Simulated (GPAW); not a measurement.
**Magnetic state of 1 ML Co on Os(0001), fcc site, 3 substrate layers from several starts**

Wanted: the moments of 1 ML Co on Os(0001), fcc site, 3 substrate layers and the energy of each order that was tried.

Main program and level: GPAW 26.7.0; PBE; plane waves with GPAW's PAW setups, scalar-relativistic.

### 1. The starting structure

The cell holds 4 atoms: 3 Os and 1 Co. Its edges and angles: a = 2.734 Å, b = 2.734 Å, c = 20.407 Å, α = 90.0°, β = 90.0°, γ = 120.0°. pseudomorphic film on the substrate's lattice, hard-sphere layer spacings, unrelaxed, 14 A of vacuum. Vacuum lies along c.

Coordinates:

```
Os Co
1.0
     2.73410    0.00000    0.00000
    -1.36705    2.36780    0.00000
     0.00000    0.00000   20.40709
Os Co
3 1
Cartesian
  0.0000 0.0000 7.0000
  1.3671 0.7893 9.1598
  0.0000 0.0000 11.3197
  0.0000 1.5785 13.4071
```

### 2. Run 1 (ferro +)

Parallel moments need no larger cell; this start tests for a ferromagnetic state only.

order1.py reads:

```python
import json
import numpy as np
from ase import Atoms
from ase.parallel import paropen, parprint
from gpaw import GPAW

atoms = Atoms(['Os', 'Os', 'Os', 'Co'],
    cell=[[2.7341, 0.0, 0.0],
         [-1.36705, 2.3678, 0.0],
         [0.0, 0.0, 20.407087]],
    scaled_positions=[[0.0, 0.0, 0.343018],
         [0.666667, 0.333333, 0.448856],
         [0.0, 0.0, 0.554695],
         [0.333333, 0.666667, 0.656982]],
    pbc=True,
    magmoms=[0.0, 0.0, 0.0, 2.0])
atoms.calc = GPAW(mode={'name': 'pw', 'ecut': 500},
    xc='PBE',
    kpts={'size': (14, 14, 1), 'gamma': True},
    occupations={'name': 'fermi-dirac', 'width': 0.05},
    convergence={'density': 1e-05, 'energy': 1e-05},
    maxiter=250,
    symmetry={'tolerance': 1e-4},
    txt='order1.txt')
e = atoms.get_potential_energy(force_consistent=True)
res = {'free_energy': e, 'energy_sigma0': atoms.get_potential_energy(), 'fermi_energy': atoms.calc.get_fermi_level()}
res['moments'] = atoms.get_magnetic_moments().tolist()
res['total'] = atoms.get_magnetic_moment()
parprint('site moments (muB):', np.round(res['moments'], 3))
parprint(f"total moment: {res['total']:.3f} muB")
parprint(f'free energy: {e:.6f} eV')
atoms.calc.write('order1.gpw')
with paropen('results.json', 'w') as f:
    json.dump(res, f)
```

On the command line:

```
> OMP_NUM_THREADS=1 mpirun -n 4 gpaw python order1.py > order1.log
```

Numbers of over 12 decimals in the logs are rounded to 6 here.

Output:

```text
site moments (muB): [ 0.043 -0.061  0.096  1.765]
total moment: 1.820 muB
free energy: -39.246008 eV

--- order1.txt ---
Input parameters:
  mode=PW(ecut=500),
  convergence={'density': 1e-05, 'energy': 1e-05},
  kpts=MonkhorstPack(size=(14, 14, 1), gamma=True),
  maxiter=250,
  occupations=Occupations(name='fermi-dirac', width=0.05),
  symmetry=Symmetry(tolerance=0.0001),
  xc=XC(name='PBE')

Diagonalizing LCAO Hamiltonian
Converting LCAO to pw mode

        Co

       Os

           Os

       Os

Atoms  # Å, Bohr magnetons
|   | symbol |         x |        y |         z |    initial magnetic moments |
|---|--------|-----------|----------|-----------|-----------------------------|
| 0 |     Os |  0.000000 | 0.000000 |  6.999998 | ( 0.0000,  0.0000,  0.0000) |
| 1 |     Os |  1.367051 | 0.789266 |  9.159843 | ( 0.0000,  0.0000,  0.0000) |
| 2 |     Os |  0.000000 | 0.000000 | 11.319709 | ( 0.0000,  0.0000,  0.0000) |
| 3 |     Co | -0.000001 | 1.578534 | 13.407089 | ( 0.0000,  0.0000,  2.0000) |

Unit cell  # Å
| periodic |         x |        y |         z |   lengths |     angles |
|----------|-----------|----------|-----------|-----------|------------|
|      yes |  2.734100 | 0.000000 |  0.000000 |  2.734100 |  90.000000 |
|      yes | -1.367050 | 2.367800 |  0.000000 |  2.734100 |  90.000000 |
|      yes |  0.000000 | 0.000000 | 20.407087 | 20.407087 | 120.000001 |

Number of symmetries: 6

BZ-sampling:
  Number of BZ points: 196
  Number of IBZ points: 24

  Monkhorst-Pack size: [14, 14, 1]
  Monkhorst-Pack shift: [0.035714, 0.035714, 0.0]

K-points  # in reciprocal-cell coordinates
|     |                                coordinates |     weight |
|-----|--------------------------------------------|------------|
|   0 | (  0.00000000,   0.00000000,   0.00000000) | 0.00510204 |
|   1 | (  0.07142857,   0.00000000,   0.00000000) | 0.03061224 |
|   2 | (  0.14285714,  -0.07142857,   0.00000000) | 0.03061224 |
|   3 | (  0.14285714,   0.00000000,   0.00000000) | 0.03061224 |
|   4 | (  0.21428571,  -0.07142857,   0.00000000) | 0.06122449 |
|   5 | (  0.21428571,   0.00000000,   0.00000000) | 0.03061224 |
|   6 | (  0.28571429,  -0.14285714,   0.00000000) | 0.03061224 |
|   7 | (  0.28571429,  -0.07142857,   0.00000000) | 0.06122449 |
|   8 | (  0.28571429,   0.00000000,   0.00000000) | 0.03061224 |
|   9 | (  0.35714286,  -0.14285714,   0.00000000) | 0.06122449 |
| ... |                                            |            |
|  23 | (  0.50000000,   0.50000000,   0.00000000) | 0.01530612 |

Plane wave coefficients: 3395
Cutoff: 500.0 eV

Spin-components: 2 (collinear spins)
Bands:           36
Projectors:      24
Spin-degeneracy: 1
Datatype:        complex128

Parallelization:
  kpt:    4
  domain: 1
  band:   1

Density:
  Valence electrons: 51.0
  Components: 2
  Grid points: [ 15  15 108]
  Charge: 0.0  # |e|

Potential:
  Grid points: [ 15  15 108]

species:
  Os:
    name:    Osmium
    Z:       76.0
    valence: 14
    core:    62
    charge:  0.0  # [|e|]
    compensation charges:
      type: gauss
      rc: 0.39  # [Å]
      lmax: 2
    cutoffs:
      filter: 2.36  # [Å]
      core: 2.55  # [Å]
    projectors
    | kind |    occ | energy [eV] | rcut [Å] |
    |------|--------|-------------|----------|
    |   6s |  2.000 |      -6.125 |    1.349 |
    |   5p |  6.000 |     -50.878 |    1.397 |
    |   6p |  0.000 |      -1.276 |    1.397 |
    |   5d |  6.000 |      -6.274 |    1.244 |
    |    s |        |      21.086 |    1.349 |
    |    d |        |      20.938 |    1.244 |

    Using partial waves for Os as LCAO basis

  Co:
    name:    Cobalt
    Z:       27.0
    valence: 9
    core:    18
    charge:  0.0  # [|e|]
    compensation charges:
      type: gauss
      rc: 0.32  # [Å]
      lmax: 2
    cutoffs:
      filter: 1.87  # [Å]
      core: 2.55  # [Å]
    projectors
    | kind |    occ | energy [eV] | rcut [Å] |
    |------|--------|-------------|----------|
    |   4s |  2.000 |      -5.469 |    1.005 |
    |   4p |  0.000 |      -1.277 |    1.058 |
    |   3d |  7.000 |      -8.205 |    1.005 |
    |    s |        |      21.742 |    1.005 |
    |    p |        |      25.934 |    1.058 |
    |    d |        |      19.007 |    1.005 |

    Using partial waves for Co as LCAO basis

Reference energy: -1444674.581021  # eV

eigensolver:
  PPCG
  Converge bands: occupied
  niter=2

density mixing:
  MSR1-Mixer
  Pratt-step length: 0.05
  Maximum mixing coefficient: 0.75
  Old densities: 10
  SVD Regularization: 0.005
  Good broyden scale: 1.0
  Trust region scale: 1.0
  Backstep threshold: 4.0
  History deletion threshold: 6.0
  Fourier metric: weight=20.0, sigma=0.015

occupation numbers:
  Fermi-Dirac:
    width: 0.0500  # eV

poisson solver:
  ecut: 4000.0  # eV

xc functional:
  name: PBE with 2 nearest neighbor stencil

convergence criteria:
- Maximum integral of absolute [dens]ity change: 1e-05 electrons / valence electron
- Maximum [total energy] change in last 3 cyles: 1e-05 eV / valence electron
- Maximum integral of absolute [eigenst]ate change: 4e-08 eV^2 / valence electron
maximum number of iterations: 250

SCF iterations
|iter     |      energy | eigst |  dens |  magmom |
|---------|-------------|-------|-------|---------|
|iter:   1|       0s |  -41.900710 | +0.38 |       |  +2.0016|
|iter:   2|       3s |  -58.833061 | -0.49 | -0.86 |  +1.9233|
|iter:   3|       6s |  -40.013901 | -0.92 | -0.59 |  +1.9466|
|iter:   4|       8s |  -39.708194 | -2.08 | -1.15 |  +1.9171|
|iter:   5|      11s |  -39.546890 | -2.16 | -1.26 |  +1.8813|
|iter:   6|      13s |  -39.304744 | -2.02 | -1.30 |  +1.8501|
|iter:   7|      16s |  -39.238933 | -2.15 | -1.41 |  +1.8163|
|iter:   8|      19s |  -39.184131 | -2.42 | -1.51 |  +1.8026|
|iter:   9|      22s |  -39.174158 | -2.81 | -1.68 |  +1.7765|
|iter:  10|      24s |  -39.183848 | -3.23 | -1.83 |  +1.7697|
|iter:  11|      27s |  -39.202338 | -2.93 | -1.88 |  +1.7493|
|iter:  12|      30s |  -39.222916 | -2.92 | -2.04 |  +1.7421|
|iter:  13|      33s |  -39.219585 | -3.40 | -2.14 |  +1.7479|
|iter:  14|      35s |  -39.224354 | -3.37 | -2.39 |  +1.7589|
|iter:  15|      38s |  -39.226027 | -3.98 | -2.62 |  +1.7799|
|iter:  16|      41s |  -39.226578 | -4.20 | -2.58 |  +1.7973|
|iter:  17|      44s |  -39.226032 | -4.56 | -2.70 |  +1.8104|
|iter:  18|      47s |  -39.225980 | -5.52 | -3.13 |  +1.8158|
|iter:  19|      49s |  -39.225980c| -6.10 | -3.64 |  +1.8182|
|iter:  20|      52s |  -39.225978c| -6.61 | -4.08 |  +1.8189|
|iter:  21|      55s |  -39.225977c| -7.15 | -4.24 |  +1.8191|
|iter:  22|      58s |  -39.225977c| -7.59c| -4.33 |  +1.8195|
|iter:  23|      60s |  -39.225977c| -7.74c| -4.79 |  +1.8197|
|iter:  24|      61s |  -39.225976c| -8.24c| -5.31c|  +1.8198|

Converged in 24 steps
Energy contributions relative to reference atoms: (reference = -1444674.581021)

Energy contributions:
  Kinetic:           1.423015
  Coulomb:          -4.941168
  Zero:             -0.487369
  External:          0.000000
  Xc:              -35.200423
  Entropy:          -0.040063
  Spinorbit:         0.000000
  ----------------------------
  Free energy:     -39.246008
  Extrapolated:    -39.225976

dipole moment: (-8.112544, -17.858411, 0.050126)  # |e|*Ang

Total magnetic moment: (0.000000, 0.000000, 1.819781)

Local magnetic moments
|        x |        y |         z |
|----------|----------|-----------|
| 0.000000 | 0.000000 |  0.043108 |  # Os   0
| 0.000000 | 0.000000 | -0.061457 |  # Os   1
| 0.000000 | 0.000000 |  0.096216 |  # Os   2
| 0.000000 | 0.000000 |  1.765238 |  # Co   3

Fermi level: 2.971
Eigenvalues  # (at kpt = [0.000, 0.000, 0.000])
| band index |      eig [eV] | occ [0-1] |      eig [eV] | occ [0-1] |
|------------|---------------|-----------|---------------|-----------|
|          0 |       -43.545 |     1.000 |       -43.563 |     1.000 |
|        ... |               |           |               |           |
|         20 |         0.648 |     1.000 |         0.797 |     1.000 |
|         21 |         0.648 |     1.000 |         1.916 |     1.000 |
|         22 |         0.737 |     1.000 |         2.033 |     1.000 |
|         23 |         0.738 |     1.000 |         2.033 |     1.000 |
|         24 |         1.542 |     1.000 |         2.620 |     0.999 |
|         25 |         1.542 |     1.000 |         2.664 |     0.998 |
|         26 |         2.425 |     1.000 |         2.664 |     0.998 |
|         27 |         2.455 |     1.000 |         3.147 |     0.029 |
|         28 |         2.455 |     1.000 |         3.147 |     0.029 |
|         29 |         3.407 |     0.000 |         3.435 |     0.000 |
|         30 |         3.929 |     0.000 |         4.085 |     0.000 |
|         31 |         3.929 |     0.000 |         4.085 |     0.000 |
|         32 |         4.637 |     0.000 |         4.700 |     0.000 |
|         33 |         4.637 |     0.000 |         4.700 |     0.000 |
|         34 |         7.605 |     0.000 |         7.597 |     0.000 |
|         35 |         8.005 |     0.000 |         8.015 |     0.000 |

No gap
No difference between direct/indirect transitions
```

Run time: 68 s. Hardware: 4 MPI ranks of Arm Neoverse V1, shared host; peak memory 0.96 GiB; 4.5 min of CPU time.

Spin moment in the augmentation sphere by atom:

| atom | spin moment in the augmentation sphere (μB) |
| --- | --- |
| Os1 | 0.04 |
| Os2 | -0.06 |
| Os3 | 0.10 |
| Co4 | 1.77 |

Read from the output:

```yaml
magnetization: 1.820 μB
final_state: ferromagnetic
```

After 24 cycles the largest moment stands at 1.77 μB.

(Part 1 of 2 ends here.)

[Logs and program files are shortened in this print: banners, set-up blocks, solver, clock and traceback lines can be left out without a mark of their own.]

[Logs are printed without paths, hosts, clocks, repeated set-up lines and the standing remarks that a program may print on its own settings, such as how far it seeks lower states.]

[Hosts, paths, dates, database ids (printed as entryN), source tags and the programs' standing remarks are cut or masked in the printed files.]

[Where a cell is said to come from a database of computed structures, the database is the Materials Project.]
